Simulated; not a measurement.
# SnS2 monolayer (1T): modes against uniaxial strain along the armchair direction, normal to a, with the width clamped

Wanted: the shifts of the zone-centre modes of SnS2 monolayer (1T) with strain.

Program: an electronic-structure code. Level of theory: DFT PBE, scalar-relativistic, plane waves, PAW; PAW set soft_1. Results are calculated unless marked as measured.

**1. The starting structure**

The cell holds 3 atoms: 1 Sn and 2 S. Cell: a = 3.670 Å, b = 3.670 Å, c = 29.504 Å, α = 90.0°, β = 90.0°, γ = 120.0°. Vacuum lies along c. The height across the vacuum is the one that the program set for its solve, not the one typed.

**2. A rough relaxation first**

The start is far from rest, so a relaxation with loose tolerances brings it close first. The program lengthens the typed cell of 20.0 Å along the normal to 29.5 Å, as its cut-off of the electrostatics needs, and moves no atom.

input.yaml

```yaml
crystal:
  lattice:
    - [3.67, 0.0, 0.0]
    - [-1.835, 3.17831, 0.0]
    - [0.0, 0.0, 20.0]
  atoms:
    - { symbol: Sn, position: [0.0, 0.0, 0.5] }
    - { symbol: S, position: [0.333333, 0.666667, 0.5713] }
    - { symbol: S, position: [0.666667, 0.333333, 0.4287] }
  periodic: [true, true, false]
kpoints:
  mp_grid: { grid: [6, 6, 1] }
hamiltonian:
  xc: pbe
  pseudopotentials: { kind: paw, paw: { folder: soft_1 } }
scf:
  occupations: { method: gaussian, width: 0.1 }
output:
  forces: true
  stress: true
  eigenvalues: true
relax:
  adjacent_minimum: "off"
  f_tol: 0.05
  max_steps: 80
  cell: { stress_2d_tol: 0.02 }
```

Launch:

```console
$ dft run input.yaml --threads 4 --pin off --max-ram 16384MiB --backend cpu --events-out ev --progress --plain --runs-dir out
```

Numbers of over 12 decimals in the logs are rounded to 6 here.

What it wrote:

```text
[...]
F+E_penalty+E_count = -7829.55016271 eV   max|allowed force component| = 7.525e-5 eV/Å   (the final SCF, on the basis selected at the relaxed cell)
  cell:  # Å, volume = 350.3394 Å³
    - [3.702872, 0.0, 0]
    - [-1.851436, 3.206782, 0]
    - [0, 0, 29.504]
  atoms:
    - { symbol: Sn, position: [0, 0, 0.338937] }
    - { symbol: S, position: [0.333333, 0.666667, 0.389013] }
    - { symbol: S, position: [0.666667, 0.333333, 0.288861] }
[key lines of the parts left out:]
SCF converged after 7 iterations
Free energy (F): -7829.550163 eV
Fermi energy:    -6.040690 eV
P = ½ c Tr σ = 0.0072 N/m
```

It took 5.2 s on 4 threads of Arm Neoverse V2, shared host; peak memory 0.55 GiB.

Relaxation path:

```csv
step,energy less that of the first step (eV),largest force component (eV/Å),volume (Å³)
1,0.0000,0.6907,344.15
2,0.0061,0.6919,343.68
3,-0.0475,0.0273,348.68
4,-0.0479,0.0041,349.83
5,-0.0480,0.0001,350.34
6*,-0.0481,0.0001,350.34
```

Relaxation steps marked * repeat the geometry before them on a plane-wave basis chosen anew for their cell, so energy and pressure can jump there. Relaxation step 2 was tried and not accepted.

Forces are held to the 12 operations that the run works with; a distortion that breaks them can't arise in this run.

```csv
cell as run,before,after,change
a (Å),3.670,3.703,+0.9 %
b (Å),3.670,3.703,+0.9 %
```

The atoms that moved most (Å, along periodic axes as changes of fractional coordinates times the final cell, across vacuum about the mean position):

```csv
atom,dx,dy,dz,length
S3,0.000,0.000,-0.051,0.051
S2,0.000,0.000,0.051,0.051
```

Final coordinates:

```cif
data_structure
_symmetry_space_group_name_H-M 'P 1'
_symmetry_Int_Tables_number 1
_cell_length_a 3.7029
_cell_length_b 3.7029
_cell_length_c 29.5040
_cell_angle_alpha 90.000
_cell_angle_beta 90.000
_cell_angle_gamma 120.000
_cell_volume 350.34
loop_
_atom_site_label
_atom_site_type_symbol
_atom_site_fract_x
_atom_site_fract_y
_atom_site_fract_z
_atom_site_occupancy
Sn1 Sn 0.00000 0.00000 0.33894 1
S2 S 0.33333 0.66667 0.38901 1
S3 S 0.66667 0.33333 0.28886 1
```

Numbers from this step:

```
gap on the k-mesh : 1.574 eV
area per atom     : 3.958 Å²
```

The relaxation ends with a largest force component of 7.5e-5 eV/Å.

**3. Relaxation**

Harmonic phonons are second derivatives at a point where the forces vanish, and they are wanted at zero stress, so atoms and cell are relaxed first.

input.yaml

```yaml
crystal:
  lattice:
    - [3.7028723551, 0.0, 0.0]
    - [-1.8514361776, 3.2067815265, 0.0]
    - [0.0, 0.0, 29.504]
  atoms:
    - { symbol: Sn, position: [0.0, 0.0, 0.3389370933] }
    - { symbol: S, position: [0.3333333333, 0.6666666667, 0.3890131407] }
    - { symbol: S, position: [0.6666666667, 0.3333333333, 0.2888610458] }
  periodic: [true, true, false]
kpoints:
  mp_grid: { grid: [9, 9, 1] }
hamiltonian:
  xc: pbe
  pseudopotentials: { kind: paw, paw: { folder: soft_1 } }
scf:
  occupations: { method: gaussian, width: 0.02 }
output:
  forces: true
  stress: true
  eigenvalues: true
  write_density: true
  write_potential: true
  elf: true
  volumetric_format: npy
relax:
  adjacent_minimum: "off"
  f_tol: 0.005
  max_steps: 80
  cell: { stress_2d_tol: 0.02 }
```

What it wrote:

```text
[...]
Crystal: 3 atoms, lattice volume = 350.339 Å³
Basis set: ecut = 420 eV, 6843 PW (Γ), exchange–correlation on 50×50×400 points (8 copies of the dense FFT grid, shifted against one another)
Bands: 17, of which v1, the nominal top of the filled ones, is band 13 counted from 1 (12 counted from 0)
Symmetry: 12 space group operations
[...]
k-points: 12 of 81
[...]
SCF iter   1: F=—  HF=-7830.083157 eV  |F-HF|=—  |Δ(HF+E_count)|=         —  Δρ=1.81e-2  dr2=1.88e0  ethr=3.10e-3  ⟨swp⟩=16.8  Hψ=2223  notcnv=0
[...]
SCF iter  10: F=-7829.555455 eV  HF=-7829.555455 eV  |F-HF|=3.55e-11  |Δ(HF+E_count)|=  2.36e-11  Δρ=5.10e-8  dr2=8.56e-12  ethr=2.81e-12  ⟨swp⟩=9.2  Hψ=1642  notcnv=0
SCF 1 converged in 10 iterations: F = -7829.555455 eV  dr2 = 8.56e-12
[...]
relax step   1: F+E_penalty+E_count = -7829.55545523 eV  Δ(F+E_penalty+E_count) = +0.000e0 eV  max|allowed force component| = 4.818e-3 eV/Å  Δτ_max = 0.0000 Å  P = -0.025 N/m  Ω = 350.339 Å³  fix = [c, alpha, beta]  reactions: c -0.000 N/m  (10 SCF iters, dr2 threshold 1.00e-7 eV, accepted)
Crystal: 3 atoms, lattice volume = 350.009 Å³
Basis set: ecut = 420 eV, 6831 PW (Γ), exchange–correlation on 50×50×400 points (8 copies of the dense FFT grid, shifted against one another)
[...]
SCF iter   6: F=-7829.555460 eV  HF=-7829.555460 eV  |F-HF|=6.66e-10  |Δ(HF+E_count)|=   1.61e-9  Δρ=3.66e-7  dr2=7.75e-10  ethr=3.66e-12  ⟨swp⟩=13.2  Hψ=2031  notcnv=0
SCF 2 converged in 6 iterations: F = -7829.555460 eV  dr2 = 7.75e-10
relax step   2: F+E_penalty+E_count = -7829.55545957 eV  Δ(F+E_penalty+E_count) = -4.344e-6 eV  max|allowed force component| = 1.121e-2 eV/Å  Δτ_max = 0.0022 Å  P = -0.012 N/m  Ω = 350.009 Å³  energy of the carried Pulay correction = +5.035e-6 eV  fix = [c, alpha, beta]  (6 SCF iters, dr2 threshold 9.51e-10 eV, rejected (line search))
Crystal: 3 atoms, lattice volume = 350.155 Å³
[...]
SCF iter   8: F=-7829.555469 eV  HF=-7829.555469 eV  |F-HF|=1.91e-11  |Δ(HF+E_count)|=  1.64e-11  Δρ=1.33e-8  dr2=7.07e-13  ethr=1.00e-12  ⟨swp⟩=10.3  Hψ=1425  notcnv=0
SCF 3 converged in 8 iterations: F = -7829.555469 eV  dr2 = 7.07e-13
relax step   3: F+E_penalty+E_count = -7829.55546891 eV  Δ(F+E_penalty+E_count) = -1.369e-5 eV  max|allowed force component| = 9.596e-4 eV/Å  Δτ_max = 0.0009 Å  P = -0.013 N/m  Ω = 350.155 Å³  energy of the carried Pulay correction = +2.817e-6 eV  fix = [c, alpha, beta]  reactions: c -0.000 N/m  (8 SCF iters, accepted)
[...]
SCF iter  12: F=-7829.555467 eV  HF=-7829.555467 eV  |F-HF|=2.00e-11  |Δ(HF+E_count)|=  1.36e-11  Δρ=8.44e-9  dr2=3.24e-13  ethr=1.00e-12  ⟨swp⟩=10.1  Hψ=1345  notcnv=0
SCF 4 converged in 12 iterations: F = -7829.555467 eV  dr2 = 3.24e-13
relax step   4: F+E_penalty+E_count = -7829.55546652 eV  Δ(F+E_penalty+E_count) = +2.396e-6 eV  max|allowed force component| = 9.593e-4 eV/Å  Δτ_max = 0.0000 Å  P = -0.013 N/m  Ω = 350.155 Å³  fix = [c, alpha, beta]  reactions: c -0.000 N/m  stress off target by 1.25e-2 N/m on what of the cell is left free  SCF on the basis re-selected at this cell (its energy is not comparable with the rows above)  (12 SCF iters)
basis re-selected at this cell: Δ(F+E_penalty+E_count) = +2.396e-6 eV, ΔP = -0.000 N/m vs the last step (what re-selecting the basis moved, of the pressure what is left beyond the Pulay correction that the steps carried, after the strain that the cell walked since its last selection, with what the two solves' SCF thresholds leave and, on support functions, any second-order correction that the steps lacked; it is no m [...]
SCF converged after 12 iterations
Free energy (F): -7829.555467 eV
[...]
Internal energy: -7829.555467 eV  (E = F + TS)
E sigma→0 (E₀):  -7829.555467 eV
Fermi energy:    -6.018413 eV
[...]
--- Forces (eV/Å), atoms counted from 1 ---
  atom   1  Sn     0.00000000    -0.00000000     0.00000000
  atom   2  S      0.00000000    -0.00000000    -0.00095934
  atom   3  S     -0.00000000     0.00000000     0.00095934
  max |Σ_I F_I| component: 5.55e-17 eV/Å
--- 2D stress c σ (N/m, compression-positive) ---
       -0.012541      -0.000000       0.000000
       -0.000000      -0.012541       0.000000
        0.000000       0.000000      -0.000000
  P = ½ c Tr σ = -0.0125 N/m
--- Band table (eV; the first three rows and the last of 12) ---
  k-point 0: bands = [... 9 lower, -7.2990, -7.2990, -6.9308, -6.9308, -4.5174, -3.0352, -1.4274, -1.4274]
  k-point 1: bands = [... 9 lower, -7.6520, -7.5086, -7.4056, -6.8368, -4.0848, -2.4482, -1.5502, -1.1432]
  k-point 2: bands = [... 9 lower, -8.2687, -8.2180, -7.3809, -6.8616, -4.1434, -2.0168, -0.7632, -0.5833]
  k-point 11: bands = [... 9 lower, -10.2494, -9.8312, -7.3932, -7.3932, -4.1725, -0.6422, -0.6422, 0.6391]
--- Relaxed structure (3 steps of the walk, 2 accepted, 1 SCFs on fresh bases) ---
[...]
cell:  # Å, volume = 350.1545 Å³
    - [3.701895, 2.8859869684007077e-11, 0]
    - [-1.850948, 3.205935, 0]
    - [0, 0, 29.504]
  atoms:
    - { symbol: Sn, position: [0, 0, 0.338937] }
    - { symbol: S, position: [0.333333, 0.666667, 0.389044] }
    - { symbol: S, position: [0.666667, 0.333333, 0.288831] }
```

Elapsed: 6.3 s, on 4 threads; peak memory 0.61 GiB; 23 s of CPU time.

Little changed from the start: no atom moved by 0.005 Å and no cell edge by 0.1 %.

Numbers from this step:

```yaml
gap_on_the_k_mesh: 1.637 eV
area_per_atom: 3.956 Å²
```

Valence density in the ac plane at fractional y = 0.000, with atoms of Sn within 0.2 Å of it. It is the smooth field of the valence electrons, not physical close to the nuclei.

Ten steps, logarithmic in the rise over the least value, from '0' (0.00 × 1e0 e/Å³) to '9' (7.23 × 1e0 e/Å³), each cell a mean:
```
00000000000000
00000000000000
00000000000000
00000000000000
00000000000000
00000000000000
00000000000000
00000000000000
00000000000000
00000000000000
00000000000000
00000000000000
00000000000000
00000011100000
22222333332222
99753222233689
77533333333467
00111222221110
00000000000000
00000000000000
00000000000000
00000000000000
00000000000000
00000000000000
```
Columns run along a (3.7 Å), rows up along c (29.5 Å). Atoms in or near the plane, at fractional coordinates: Sn at (0.00, 0.34).

Electrostatic potential energy in the ac plane at fractional y = 0.000, with atoms of Sn within 0.2 Å of it. With pseudopotentials it is smooth inside the atoms' cores, unlike the true potential.

Ten even steps from '0' (-13 eV) to '9' (0 eV), each cell a mean:
```
99999999999999
99999999999999
99999999999999
99999999999999
99999999999999
99999999999999
99999999999999
99999999999999
99999999999999
99999999999999
99999999999999
99999999999999
99999999999999
99999999999999
55667655567665
53001466641003
11124555553211
88888776778888
99999999999999
99999999999999
99999999999999
99999999999999
99999999999999
99999999999999
```
Columns run along a (3.7 Å; values clipped at the 3rd and 97th percentile), rows up along c (29.5 Å). Atoms in or near the plane, at fractional coordinates: Sn at (0.00, 0.34).

ELF in the ac plane at fractional y = 0.000, with atoms of Sn within 0.2 Å of it. It is the smooth field of the valence electrons, not physical close to the nuclei.

Ten even steps from '0' (0.00) to '9' (0.73), each cell a mean:
```
00000000000000
00000000000000
00000000000000
00000000000000
00000000000000
00000000000000
00000000000000
00000000000000
00000000000000
00000000000000
00000000000000
00000000000000
00000000000000
00012466542000
11247999986321
01233443443311
22345677765322
00135899975210
00000122210000
00000000000000
00000000000000
00000000000000
00000000000000
00000000000000
```
Columns run along a (3.7 Å), rows up along c (29.5 Å). Atoms in or near the plane, at fractional coordinates: Sn at (0.00, 0.34).

**4. Tight relaxation**

Phonons need small forces and stress, so the relaxation is finished with tight tolerances on 9×9×1 k points.

input.yaml, the sections that differ from step 3:

```yaml
crystal:
  lattice:
    - [3.7018951047, 0.0, 0.0]
    - [-1.8509475524, 3.2059352028, 0.0]
    - [0.0, 0.0, 29.504]
  atoms:
    - { symbol: Sn, position: [0.0, 0.0, 0.3389370933] }
    - { symbol: S, position: [0.3333333333, 0.6666666667, 0.3890436592] }
    - { symbol: S, position: [0.6666666667, 0.3333333333, 0.2888305273] }
  periodic: [true, true, false]
scf:
  occupations: { method: fixed }
relax:
  adjacent_minimum: "off"
  f_tol: 0.001
  max_steps: 60
  cell: { stress_2d_tol: 0.002 }
# kpoints, hamiltonian, output: as in step 3
```

What it wrote:

```text
[...]
Crystal: 3 atoms, lattice volume = 350.155 Å³
Basis set: ecut = 420 eV, 6831 PW (Γ), exchange–correlation on 50×50×400 points (8 copies of the dense FFT grid, shifted against one another)
Bands: 17, of which v1, the nominal top of the filled ones, is band 13 counted from 1 (12 counted from 0)
Symmetry: 12 space group operations
[...]
k-points: 12 of 81
[...]
--- Relaxed structure (2 steps of the walk, 2 accepted, 1 SCFs on fresh bases) ---
[...]
cell:  # Å, volume = 350.0752 Å³
    - [3.701476, 2.886435837647989e-11, 0]
    - [-1.850738, 3.205572, 0]
    - [0, 0, 29.504]
  atoms:
    - { symbol: Sn, position: [0, 0, 0.338937] }
    - { symbol: S, position: [0.333333, 0.666667, 0.389045] }
    - { symbol: S, position: [0.666667, 0.333333, 0.288829] }
[key lines of the parts left out:]
SCF converged after 8 iterations
Free energy (F): -7829.555467 eV
Fermi energy:    -6.836090 eV
P = ½ c Tr σ = -0.0009 N/m
```

Wall time 4.7 s (4 threads); peak memory 0.6 GiB.

Little changed from the start: no atom moved by 0.005 Å and no cell edge by 0.1 %.

Numbers from this step:

* area per atom: 3.955 Å²

Electrostatic potential energy in the ac plane at fractional y = 0.000, with atoms of Sn within 0.2 Å of it. With pseudopotentials it is smooth inside the atoms' cores, unlike the true potential.

Values in eV, 24 rows by 14 columns, each cell a mean:
```
  0   0   0   0   0   0   0   0   0   0   0   0   0   0
  0   0   0   0   0   0   0   0   0   0   0   0   0   0
  0   0   0   0   0   0   0   0   0   0   0   0   0   0
  0   0   0   0   0   0   0   0   0   0   0   0   0   0
  0   0   0   0   0   0   0   0   0   0   0   0   0   0
  0   0   0   0   0   0   0   0   0   0   0   0   0   0
  0   0   0   0   0   0   0   0   0   0   0   0   0   0
  0   0   0   0   0   0   0   0   0   0   0   0   0   0
  0   0   0   0   0   0   0   0   0   0   0   0   0   0
  0   0   0   0   0   0   0   0   0   0   0   0   0   0
  0   0   0   0   0   0   0   0   0   0   0   0   0   0
  0   0   0   0   0   0   0   0   0   0   0   0   0   0
  0   0   0   0   0   0   0   0   0   0   0   0   0   0
  0   0   0  -1  -1  -1  -1  -1  -1  -1  -1   0   0   0
 -6  -5  -5  -4  -4  -5  -6  -6  -6  -4  -4  -4  -5  -6
 -6  -9 -13 -13 -11  -7  -5  -4  -5  -8 -11 -13 -12  -8
-11 -11 -11 -10  -8  -6  -6  -6  -6  -6  -8 -10 -11 -11
 -2  -2  -2  -2  -2  -3  -4  -4  -4  -3  -2  -2  -2  -2
  0   0   0   0   0   0   0   0   0   0   0   0   0   0
  0   0   0   0   0   0   0   0   0   0   0   0   0   0
  0   0   0   0   0   0   0   0   0   0   0   0   0   0
  0   0   0   0   0   0   0   0   0   0   0   0   0   0
  0   0   0   0   0   0   0   0   0   0   0   0   0   0
  0   0   0   0   0   0   0   0   0   0   0   0   0   0
```
Columns run along a (3.7 Å; values clipped at the 3rd and 97th percentile), rows up along c (29.5 Å). Atoms in or near the plane, at fractional coordinates: Sn at (0.00, 0.34).

ELF in the ac plane at fractional y = 0.000, with atoms of Sn within 0.2 Å of it. It is the smooth field of the valence electrons, not physical close to the nuclei.

Ten even steps from '0' (0.00) to '9' (0.73), each cell a mean:
```
00000000000000
00000000000000
00000000000000
00000000000000
00000000000000
00000000000000
00000000000000
00000000000000
00000000000000
00000000000000
00000000000000
00000000000000
00000000000000
00012466542000
11247999986321
01233443443311
22345677765322
00135899975210
00000122210000
00000000000000
00000000000000
00000000000000
00000000000000
00000000000000
```
Columns run along a (3.7 Å), rows up along c (29.5 Å). Atoms in or near the plane, at fractional coordinates: Sn at (0.00, 0.34).

Valence density in the ac plane at fractional y = 0.000, with atoms of Sn within 0.2 Å of it. It is the smooth field of the valence electrons, not physical close to the nuclei.

Ten steps, logarithmic in the rise over the least value, from '0' (0.00 × 1e0 e/Å³) to '9' (7.23 × 1e0 e/Å³), each cell a mean:
```
00000000000000
00000000000000
00000000000000
00000000000000
00000000000000
00000000000000
00000000000000
00000000000000
00000000000000
00000000000000
00000000000000
00000000000000
00000000000000
00000011100000
22222333332222
99753222233689
77533333333467
00111222221110
00000000000000
00000000000000
00000000000000
00000000000000
00000000000000
00000000000000
```
Columns run along a (3.7 Å), rows up along c (29.5 Å). Atoms in or near the plane, at fractional coordinates: Sn at (0.00, 0.34).

The largest force component left is 0.13 meV/Å, within the tolerances set.

(Continued in part 2 of 2.)

[Logs are printed without paths, hosts, clocks, repeated set-up lines and the standing remarks that a program may print on its own settings, such as how far it seeks lower states.]

[Hosts, paths, dates, database ids (printed as entryN), source tags and the programs' standing remarks are cut or masked in the printed files.]
